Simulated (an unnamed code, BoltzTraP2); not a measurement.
# Carriers in Al2SbP (invented, CuAu-ordered zincblende type), part 2 of 4

Wanted: the gap, valleys, effective masses and constant-relaxation-time transport of Al2SbP (invented, CuAu-ordered zincblende type).

unnamed code; DFT LDA, scalar-relativistic, plane waves, PAW.

So far, gap on the ground-state mesh (eV): step 2 (a first look on a coarse mesh) 0.887; step 3 (relaxing cell and atoms, k-mesh 6×6×4) 0.543.

### Step 4. Relaxing the structure

Gaps and masses hang on the geometry, which is therefore relaxed at this level first.

The input, input.yaml:

```yaml
crystal:
  lattice:
    - [4.0889801576, 0.0, 0.0]
    - [0.0, 4.0889801576, 0.0]
    - [0.0, 0.0, 5.7457819949]
  atoms:
    - { symbol: P, position: [0.0, 0.0, 0.0] }
    - { symbol: Sb, position: [0.5, 0.5, 0.5] }
    - { symbol: Al, position: [0.0, 0.5, 0.2215444381] }
    - { symbol: Al, position: [0.5, 0.0, 0.7784555619] }
kpoints:
  mp_grid: { grid: [10, 10, 6] }
hamiltonian:
  xc: lda
scf:
  occupations: { method: gaussian, width: 0.02 }
output:
  forces: true
  stress: true
  eigenvalues: true
  write_density: true
  write_potential: true
  elf: true
  volumetric_format: npy
relax:
  adjacent_minimum: "off"
  f_tol: 0.005
  max_steps: 80
  cell: { stress_tol: 0.05 }
```

Launch:

```sh
> dft run input.yaml --threads 2 --pin off --max-ram 5120MiB --backend cpu --events-out ev --progress --plain --runs-dir out
```

Numbers of over 12 decimals in the logs are rounded to 6 here.

The log of the run:

```text
[...]
Crystal: 4 atoms, lattice volume = 96.068 Å³
Basis set: ecut = 420 eV, 1891 PW (Γ)
Bands: 17, of which v1, the nominal top of the filled ones, is band 13 counted from 1 (12 counted from 0)
Symmetry: 8 space group operations
[...]
k-points: 84 of 600 (time reversal used)
[...]
SCF iter   1: F=—  HF=-8088.779709 eV  |F-HF|=—  |Δ(HF+E_count)|=         —  Δρ=5.19e-3  dr2=3.04e-2  ethr=1.77e-3  ⟨swp⟩=8.0  Hψ=9668  notcnv=0
[...]
SCF iter   6: F=-8088.769055 eV  HF=-8088.769055 eV  |F-HF|=4.03e-9  |Δ(HF+E_count)|=   4.29e-7  Δρ=7.53e-6  dr2=7.55e-8  ethr=3.85e-10  ⟨swp⟩=10.7  Hψ=12462  notcnv=0
SCF 1 converged in 6 iterations: F = -8088.769055 eV  dr2 = 7.55e-8
[...]
relax step   1: F+E_penalty+E_count = -8088.76905546 eV  Δ(F+E_penalty+E_count) = +0.000e0 eV  max|allowed force component| = 3.691e-2 eV/Å  Δτ_max = 0.0000 Å  P = -0.244 GPa  Ω = 96.068 Å³  (6 SCF iters, dr2 threshold 1.00e-7 eV, accepted)
Crystal: 4 atoms, lattice volume = 95.665 Å³
Basis set: ecut = 420 eV, 1875 PW (Γ)
[...]
SCF iter   4: F=-8088.770338 eV  HF=-8088.770338 eV  |F-HF|=4.25e-9  |Δ(HF+E_count)|=   2.47e-7  Δρ=5.32e-6  dr2=4.03e-8  ethr=1.54e-9  ⟨swp⟩=12.0  Hψ=11229  notcnv=0
SCF 2 converged in 4 iterations: F = -8088.770338 eV  dr2 = 4.03e-8
relax step   2: F+E_penalty+E_count = -8088.77033829 eV  Δ(F+E_penalty+E_count) = -1.283e-3 eV  max|allowed force component| = 4.048e-2 eV/Å  Δτ_max = 0.0064 Å  P = +0.085 GPa  Ω = 95.665 Å³  energy of the carried Pulay correction = +9.806e-5 eV  (4 SCF iters, dr2 threshold 4.00e-7 eV, accepted)
Crystal: 4 atoms, lattice volume = 95.754 Å³
[...]
SCF iter   3: F=-8088.770459 eV  HF=-8088.770459 eV  |F-HF|=2.65e-9  |Δ(HF+E_count)|=   1.31e-6  Δρ=6.63e-6  dr2=6.02e-8  ethr=3.94e-10  ⟨swp⟩=10.5  Hψ=11972  notcnv=0
SCF 3 converged in 3 iterations: F = -8088.770459 eV  dr2 = 6.02e-8
relax step   3: F+E_penalty+E_count = -8088.77045868 eV  Δ(F+E_penalty+E_count) = -1.204e-4 eV  max|allowed force component| = 5.190e-3 eV/Å  Δτ_max = 0.0032 Å  P = +0.003 GPa  Ω = 95.754 Å³  energy of the carried Pulay correction = +7.635e-5 eV  (3 SCF iters, dr2 threshold 1.02e-7 eV, accepted)
[...]
relax step   4: F+E_penalty+E_count = -8088.77046035 eV  Δ(F+E_penalty+E_count) = -1.676e-6 eV  max|allowed force component| = 1.999e-4 eV/Å  Δτ_max = 0.0003 Å  P = +0.002 GPa  Ω = 95.757 Å³  energy of the carried Pulay correction = +7.549e-5 eV  (3 SCF iters, dr2 threshold 1.68e-9 eV, accepted)
[...]
SCF iter   4: F=-8088.770390 eV  HF=-8088.770390 eV  |F-HF|=2.09e-11  |Δ(HF+E_count)|=   1.89e-9  Δρ=1.70e-7  dr2=3.50e-11  ethr=1.00e-12  ⟨swp⟩=7.1  Hψ=9349  notcnv=0
SCF 5 converged in 4 iterations: F = -8088.770390 eV  dr2 = 3.50e-11
relax step   5: F+E_penalty+E_count = -8088.77039002 eV  Δ(F+E_penalty+E_count) = +7.033e-5 eV  max|allowed force component| = 1.980e-4 eV/Å  Δτ_max = 0.0000 Å  P = +0.001 GPa  Ω = 95.757 Å³  stress off target by 4.94e-3 GPa  SCF on the basis re-selected at this cell (its energy is not comparable with the rows above)  (4 SCF iters)
basis re-selected at this cell: Δ(F+E_penalty+E_count) = +7.033e-5 eV, ΔP = -0.001 GPa vs the last step (what re-selecting the basis moved, of the pressure what is left beyond the Pulay correction that the steps carried, after the strain that the cell walked since its last selection, with what the two solves' SCF thresholds leave and, on support functions, any second-order correction that the steps lacked; it is no m [...]
SCF converged after 4 iterations
Free energy (F): -8088.770390 eV
[...]
Internal energy: -8088.770390 eV  (E = F + TS)
E sigma→0 (E₀):  -8088.770390 eV
Fermi energy:    6.339072 eV
[...]
--- Forces (eV/Å), atoms counted from 1 ---
  atom   1  P      0.00000000    -0.00000000    -0.00000000
  atom   2  Sb     0.00000000    -0.00000000    -0.00000000
  atom   3  Al    -0.00000000     0.00000000     0.00019799
  atom   4  Al    -0.00000000     0.00000000    -0.00019799
  max |Σ_I F_I| component: 6.94e-17 eV/Å
--- Stress (GPa, compression-positive) ---
       -0.001006      -0.000000      -0.000000
       -0.000000      -0.001006      -0.000000
       -0.000000      -0.000000       0.004944
  P = ⅓ Tr σ = 0.0010 GPa (0.010 kbar)
--- Band table (eV; the first three rows and the last of 84) ---
  k-point 0: bands = [... 9 lower, 3.3310, 5.7498, 6.0653, 6.0653, 6.6236, 7.4537, 8.5954, 9.5984]
  k-point 1: bands = [... 9 lower, 3.3974, 5.0279, 5.8297, 5.8297, 6.9231, 7.6062, 9.1005, 9.5258]
  k-point 2: bands = [... 9 lower, 3.5587, 3.8640, 5.3932, 5.3932, 7.2917, 7.9087, 9.0920, 9.9951]
  k-point 83: bands = [... 9 lower, 2.6286, 2.6286, 2.9042, 2.9123, 9.7894, 9.9113, 10.8076, 10.8076]
--- Relaxed structure (4 steps of the walk, 4 accepted, 1 SCFs on fresh bases) ---
[...]
cell:  # Å, volume = 95.7573 Å³
    - [4.071157, 0, -2.1095392966548536e-18]
    - [0, 4.071157, 0]
    - [-2.96429731646528e-18, 0, 5.777449]
  atoms:
    - { symbol: P, position: [0, 0, 0] }
    - { symbol: Sb, position: [0.5, 0.5, 0.500000] }
    - { symbol: Al, position: [0, 0.5, 0.222158] }
    - { symbol: Al, position: [0.5, 0, 0.777842] }
```

The job ended after 30 s (2 threads of Intel Xeon Platinum 8375C at 2.90GHz (Ice Lake), shared host; peak memory 0.5 GiB).

Relaxation path:

| step | energy less that of the first step (eV) | largest force component (eV/Å) | pressure (GPa) | volume (Å³) |
| --- | --- | --- | --- | --- |
| 1 | 0.0000 | 0.0369 | -0.24 | 96.07 |
| 2 | -0.0013 | 0.0405 | 0.08 | 95.66 |
| 3 | -0.0014 | 0.0052 | 0.00 | 95.75 |
| 4 | -0.0014 | 0.0002 | 0.00 | 95.76 |
| 5* | -0.0013 | 0.0002 | 0.00 | 95.76 |

Relaxation steps marked * repeat the geometry before them on a plane-wave basis chosen anew for their cell, so energy and pressure can jump there.

The run keeps the 8 symmetry operations that it works with, so distortions that break them were not tested.

```csv
"conventional cell, symmetrised",before,after,change
a (Å),4.089,4.071,-0.4 %
b (Å),4.089,4.071,-0.4 %
c (Å),5.746,5.777,+0.6 %
volume (Å³/atom),24.02,23.94,-0.3 %
```

The relaxed structure:

```xyz
4
Lattice="4.0712 0.0000 0.0000 0.0000 4.0712 0.0000 0.0000 0.0000 5.7774" Properties=species:S:1:pos:R:3 pbc="T T T"
P     0.0000    0.0000    0.0000
Sb    2.0356    2.0356    2.8887
Al    0.0000    2.0356    1.2835
Al    2.0356    0.0000    4.4939
```

Numbers from this step:

```
free energy                         : -8088.7704 eV
pressure                            : 9.77e-4 GPa
energy per atom                     : -2022.1926 eV
volume per atom                     : 23.94 Å³
CBM k                               : -0.5, -0.5, 0
gap on the ground-state mesh        : 0.5469 eV
direct gap on the ground-state mesh : 0.5582 eV
```

ELF in the ac plane at fractional y = 0.000, with atoms of P and Al within 0.2 Å of it. It is the smooth field of the valence electrons, not physical close to the nuclei.

Values, 19 rows by 14 columns, each cell a mean:
```
0.06 0.31 0.84 0.90 0.88 0.79 0.49 0.37 0.62 0.82 0.90 0.90 0.68 0.20
0.50 0.73 0.91 0.93 0.92 0.83 0.38 0.22 0.57 0.86 0.93 0.93 0.87 0.65
0.81 0.85 0.90 0.92 0.88 0.58 0.07 0.04 0.21 0.70 0.91 0.91 0.89 0.84
0.75 0.78 0.81 0.82 0.67 0.23 0.09 0.19 0.06 0.35 0.78 0.82 0.80 0.77
0.51 0.53 0.55 0.54 0.33 0.07 0.13 0.20 0.07 0.13 0.45 0.54 0.54 0.53
0.23 0.24 0.27 0.30 0.25 0.14 0.07 0.06 0.09 0.17 0.28 0.29 0.26 0.24
0.06 0.07 0.12 0.19 0.29 0.33 0.34 0.33 0.34 0.32 0.25 0.17 0.10 0.07
0.02 0.03 0.08 0.15 0.27 0.37 0.45 0.47 0.43 0.35 0.22 0.13 0.05 0.03
0.01 0.02 0.05 0.10 0.20 0.28 0.35 0.37 0.33 0.26 0.16 0.09 0.04 0.02
0.01 0.02 0.04 0.06 0.12 0.17 0.21 0.22 0.20 0.16 0.10 0.06 0.03 0.01
0.02 0.02 0.03 0.04 0.06 0.09 0.11 0.12 0.10 0.08 0.05 0.04 0.02 0.02
0.04 0.04 0.03 0.03 0.04 0.05 0.06 0.06 0.05 0.04 0.03 0.03 0.03 0.04
0.14 0.11 0.07 0.04 0.03 0.03 0.03 0.03 0.03 0.03 0.03 0.05 0.08 0.12
0.41 0.36 0.22 0.12 0.05 0.03 0.02 0.02 0.02 0.03 0.07 0.14 0.28 0.38
0.68 0.63 0.47 0.29 0.11 0.05 0.02 0.01 0.03 0.06 0.17 0.33 0.54 0.65
0.80 0.77 0.66 0.51 0.27 0.12 0.04 0.03 0.06 0.15 0.36 0.55 0.72 0.78
0.68 0.72 0.71 0.63 0.43 0.23 0.08 0.06 0.13 0.28 0.52 0.66 0.73 0.71
0.11 0.25 0.64 0.72 0.62 0.44 0.20 0.15 0.28 0.49 0.68 0.72 0.51 0.19
0.01 0.07 0.64 0.81 0.77 0.62 0.35 0.27 0.45 0.67 0.80 0.81 0.41 0.04
```
Columns run along a (4.1 Å), rows up along c (5.8 Å). Atoms in or near the plane, at fractional coordinates: P at (0.00, 0.00), Al at (0.50, 0.78).

Electrostatic potential energy in the ac plane at fractional y = 0.000, with atoms of P and Al within 0.2 Å of it. With pseudopotentials it is smooth inside the atoms' cores, unlike the true potential.

Ten even steps from '_' (-56 eV) to '@' (10 eV), each cell a mean:
```
____==##%%%%%%%%%%%%%%##::__
::--**%%%%##****####%%%%++::
####%%%%##**####****%%%%%%##
@@@@@@%%##**%%%%##**##%%@@@@
@@@@@@%%##**%%%%##**##@@@@@@
@@@@@@@@##****##****%%@@@@@@
@@@@@@@@%%########%%@@@@@@@@
@@@@@@@@@@@@%%%%%%@@@@@@@@@@
@@@@@@@@@@@@@@@@@@@@@@@@@@@@
@@@@@@@@@@@@@@@@@@@@@@@@@@@@
@@@@@@@@@@@@@@@@@@@@@@@@@@@@
@@@@@@@@@@@@@@@@@@@@@@@@@@@@
@@@@@@@@@@@@@@@@@@@@@@@@@@@@
@@@@@@@@@@@@@@@@@@@@@@@@@@@@
@@@@@@@@@@@@@@@@@@@@@@@@@@@@
%%%%@@@@@@@@@@@@@@@@@@@@%%%%
==++##@@@@@@@@@@@@@@@@%%**++
____++%%@@@@@@@@@@@@@@##--__
____--##@@@@@@@@@@@@%%**..__
```
Columns run along a (4.1 Å; values clipped at the 3rd and 97th percentile), rows up along c (5.8 Å). Atoms in or near the plane, at fractional coordinates: P at (0.00, 0.00), Al at (0.50, 0.78).

Valence density in the ac plane at fractional y = 0.000, with atoms of P and Al within 0.2 Å of it. It is the smooth field of the valence electrons, not physical close to the nuclei.

Values in e/Å³, 19 rows by 14 columns, each cell a mean:
```
0.25 0.51 0.77 0.62 0.38 0.26 0.17 0.16 0.20 0.28 0.46 0.68 0.73 0.42
0.62 0.72 0.73 0.57 0.40 0.28 0.18 0.15 0.21 0.31 0.46 0.62 0.76 0.69
0.56 0.55 0.49 0.43 0.34 0.22 0.11 0.08 0.14 0.26 0.38 0.44 0.52 0.55
0.31 0.30 0.30 0.29 0.25 0.15 0.07 0.06 0.09 0.18 0.28 0.29 0.30 0.30
0.13 0.14 0.15 0.18 0.17 0.12 0.07 0.07 0.08 0.13 0.18 0.17 0.15 0.14
0.07 0.07 0.09 0.12 0.14 0.14 0.11 0.11 0.12 0.14 0.14 0.11 0.08 0.07
0.03 0.04 0.05 0.08 0.13 0.16 0.18 0.19 0.18 0.15 0.11 0.07 0.05 0.04
0.02 0.03 0.04 0.06 0.10 0.14 0.18 0.19 0.17 0.13 0.08 0.05 0.03 0.02
0.02 0.02 0.03 0.05 0.08 0.10 0.13 0.14 0.12 0.10 0.06 0.04 0.03 0.02
0.02 0.02 0.03 0.04 0.06 0.07 0.09 0.09 0.08 0.07 0.05 0.03 0.02 0.02
0.02 0.02 0.02 0.03 0.04 0.05 0.06 0.06 0.06 0.05 0.04 0.03 0.02 0.02
0.03 0.03 0.03 0.03 0.03 0.04 0.04 0.04 0.04 0.04 0.03 0.03 0.03 0.03
0.05 0.05 0.04 0.03 0.03 0.03 0.03 0.03 0.03 0.03 0.03 0.04 0.04 0.05
0.11 0.10 0.07 0.05 0.03 0.03 0.02 0.02 0.02 0.03 0.04 0.06 0.08 0.10
0.22 0.19 0.13 0.09 0.05 0.03 0.02 0.02 0.02 0.04 0.06 0.10 0.16 0.20
0.47 0.41 0.27 0.17 0.08 0.05 0.03 0.03 0.03 0.06 0.11 0.19 0.33 0.43
0.66 0.62 0.44 0.27 0.13 0.07 0.04 0.04 0.05 0.09 0.18 0.31 0.53 0.63
0.35 0.50 0.60 0.43 0.21 0.12 0.08 0.07 0.09 0.14 0.29 0.48 0.60 0.45
0.08 0.32 0.66 0.54 0.29 0.18 0.12 0.10 0.13 0.20 0.38 0.60 0.58 0.23
```
Columns run along a (4.1 Å), rows up along c (5.8 Å). Atoms in or near the plane, at fractional coordinates: P at (0.00, 0.00), Al at (0.50, 0.78).

### Step 5. Tight relaxation

The runs that follow take small differences, which need a base closer to rest than an ordinary relaxation gives.

The input, input.yaml:

```yaml
crystal:
  lattice:
    - [4.071157436, 0.0, 0.0]
    - [0.0, 4.071157436, 0.0]
    - [0.0, 0.0, 5.7774492879]
  atoms:
    - { symbol: P, position: [0.0, 0.0, 0.0] }
    - { symbol: Sb, position: [0.5, 0.5, 0.5] }
    - { symbol: Al, position: [0.0, 0.5, 0.2221580228] }
    - { symbol: Al, position: [0.5, 0.0, 0.7778419772] }
kpoints:
  mp_grid: { grid: [10, 10, 6] }
hamiltonian:
  xc: lda
scf:
  occupations: { method: fixed }
output:
  forces: true
  stress: true
  eigenvalues: true
relax:
  adjacent_minimum: "off"
  f_tol: 0.001
  max_steps: 60
  cell: { stress_tol: 0.01 }
```

The log of the run:

```text
[...]
Crystal: 4 atoms, lattice volume = 95.757 Å³
Basis set: ecut = 420 eV, 1875 PW (Γ)
Bands: 17, of which v1, the nominal top of the filled ones, is band 13 counted from 1 (12 counted from 0)
Symmetry: 8 space group operations
[...]
k-points: 84 of 600 (time reversal used)
[...]
--- Relaxed structure (1 steps of the walk, 1 accepted, 1 SCFs on fresh bases) ---
[...]
cell:  # Å, volume = 95.7573 Å³
    - [4.071157436, 0.0, 0.0]
    - [0.0, 4.071157436, 0.0]
    - [0.0, 0.0, 5.7774492879]
  atoms:
    - { symbol: P, position: [0.0, 0.0, 0.0] }
    - { symbol: Sb, position: [0.500000, 0.500000, 0.500000] }
    - { symbol: Al, position: [0.0, 0.500000, 0.222158] }
    - { symbol: Al, position: [0.500000, 0.0, 0.7778419772] }
[key lines of the parts left out:]
SCF converged after 6 iterations
Free energy (F): -8088.770390 eV
Fermi energy:    6.065350 eV
P = ⅓ Tr σ = 0.0010 GPa (0.010 kbar)
```

Run time: 12 s. Hardware: 2 threads; peak memory 0.49 GiB.

Little changed from the start: no atom moved by 0.005 Å and no cell edge by 0.1 %.

This step gave:

| Item | Value |
| --- | --- |
| pressure | 9.75e-4 GPa |

### Step 6. Bands over the whole zone

A mesh of 14×14×10 points at fixed density shows where the extrema lie and feeds the interpolation.

input.yaml, the sections that differ from step 5:

```yaml
kpoints:
  mp_grid: { grid: [10, 10, 6] }
  band_path:
    path:
      - [[0.0, 0.0, 0.0], [0.0, 0.5, 0.0], [0.5, 0.5, 0.0], [0.0, 0.0, 0.0], [0.0, 0.0, 0.5], [0.0, 0.5, 0.5], [0.5, 0.5, 0.5], [0.0, 0.0, 0.5]]
      - [[0.0, 0.5, 0.0], [0.0, 0.5, 0.5]]
      - [[0.5, 0.5, 0.0], [0.5, 0.5, 0.5]]
    npoints: 8
scf:
  occupations: { method: gaussian, width: 0.01 }
  n_extra_bands: 10
output:
  eigenvalues: true
  boltztrap: { nscf_kmesh: [14, 14, 10] }
checkpoint:
  read: start.run
  write: ck
  compress: false
  write_wavefunctions: false
  write_every: 100000
# crystal, hamiltonian: as in step 5
# relax: removed
```

The log of the run:

```text
[...]
Crystal: 4 atoms, lattice volume = 95.757 Å³
Basis set: ecut = 420 eV, 1875 PW (Γ)
Bands: 23, of which v1, the nominal top of the filled ones, is band 13 counted from 1 (12 counted from 0)
Symmetry: 8 space group operations
[...]
k-points: 84 of 600 (time reversal used)
[...]
Stability of the state it starts from, as read at its close in the unpolarized treatment: not read negative (Ritz values of 1 − χ₀K, real part plus size of imaginary part, from 1.0 to 1.2, by its mixing steps under the symmetry group of the SCF that read it)
[...]
SCF iter   3: F=-8088.770390 eV  HF=-8088.770390 eV  |F-HF|=1.17e-9  |Δ(HF+E_count)|=  9.63e-10  Δρ=1.06e-6  dr2=1.55e-9  ethr=1.54e-11  ⟨swp⟩=1.0  Hψ=4221  notcnv=0
SCF 1 converged in 3 iterations: F = -8088.770390 eV  dr2 = 1.55e-9
[...]
NSCF: frozen V_eff on 75 k-points
[...]
SCF converged after 3 iterations
Free energy (F): -8088.770390 eV
[...]
Internal energy: -8088.770390 eV  (E = F + TS)
E sigma→0 (E₀):  -8088.770390 eV
Fermi energy:    6.338886 eV
[...]
--- Band table (eV; the first three rows and the last of 84) ---
  k-point 0: bands = [... 9 lower, 3.3310, 5.7498, 6.0654, 6.0654, 6.6236, 7.4537, 8.5954, 9.5984, ... 6 higher]
  k-point 1: bands = [... 9 lower, 3.3974, 5.0279, 5.8297, 5.8297, 6.9231, 7.6062, 9.1005, 9.5258, ... 6 higher]
  k-point 2: bands = [... 9 lower, 3.5587, 3.8640, 5.3933, 5.3933, 7.2917, 7.9087, 9.0920, 9.9951, ... 6 higher]
  k-point 83: bands = [... 9 lower, 2.6286, 2.6286, 2.9042, 2.9123, 9.7894, 9.9113, 10.8076, 10.8076, ... 6 higher]
```

Run time: 18 s. Hardware: 2 threads; peak memory 0.55 GiB.

Electronic bands along the path, in eV, zero at the Fermi level of the run; v1 is the highest filled band, c1 the lowest empty one:

```csv
point,v4,v3,v2,v1,c1,c2,c3,c4
Γ,-3.01,-0.59,-0.27,-0.27,0.28,1.11,2.26,3.26
halfway,-2.71,-2.71,-1.66,-0.38,1.09,3.02,3.37,3.60
X,-3.46,-3.44,-2.29,-0.67,1.89,3.02,4.48,4.69
halfway,-3.24,-3.10,-2.93,-2.20,1.68,2.06,2.75,2.93
M,-3.00,-2.73,-2.73,-2.46,0.27,1.11,1.27,1.27
halfway,-3.88,-3.01,-1.93,-1.79,1.62,2.48,3.74,4.21
Γ,-3.01,-0.59,-0.27,-0.27,0.28,1.11,2.26,3.26
halfway,-2.87,-1.88,-0.73,-0.73,0.77,1.43,2.85,3.36
Z,-2.68,-2.68,-1.17,-1.17,1.29,1.47,3.08,3.36
halfway,-2.48,-2.14,-1.68,-0.87,1.67,2.73,3.44,3.74
R,-2.25,-1.45,-1.38,-0.51,0.91,1.82,3.35,3.36
halfway,-3.75,-2.76,-2.17,-2.12,2.60,2.74,3.40,3.40
A,-3.71,-3.71,-3.44,-3.43,3.45,3.57,4.47,4.47
halfway,-3.77,-3.10,-1.67,-1.26,2.29,2.63,4.21,4.24
Z,-2.68,-2.68,-1.17,-1.17,1.29,1.47,3.08,3.36
jump to X,-3.46,-3.44,-2.29,-0.67,1.89,3.02,4.48,4.69
halfway,-2.44,-2.40,-2.27,-0.59,1.62,2.74,3.53,3.74
R,-2.25,-1.45,-1.38,-0.51,0.91,1.82,3.35,3.36
jump to M,-3.00,-2.73,-2.73,-2.46,0.27,1.11,1.27,1.27
halfway,-3.25,-3.25,-3.24,-3.03,1.54,1.97,2.35,2.35
A,-3.71,-3.71,-3.44,-3.43,3.45,3.57,4.47,4.47
```

The path shows an indirect gap of 0.55 eV (valence top at Γ, conduction bottom at M). The least direct gap is 0.56 eV.

[end of part 2 of 4]

[Launcher and loader lines and one remark on files are left out of these logs.]

[Logs are printed without paths, hosts, clocks, repeated set-up lines and the standing remarks that a program may print on its own settings, such as how far it seeks lower states.]

[Hosts, paths, dates, database ids (printed as entryN), source tags and the programs' standing remarks are cut or masked in the printed files.]
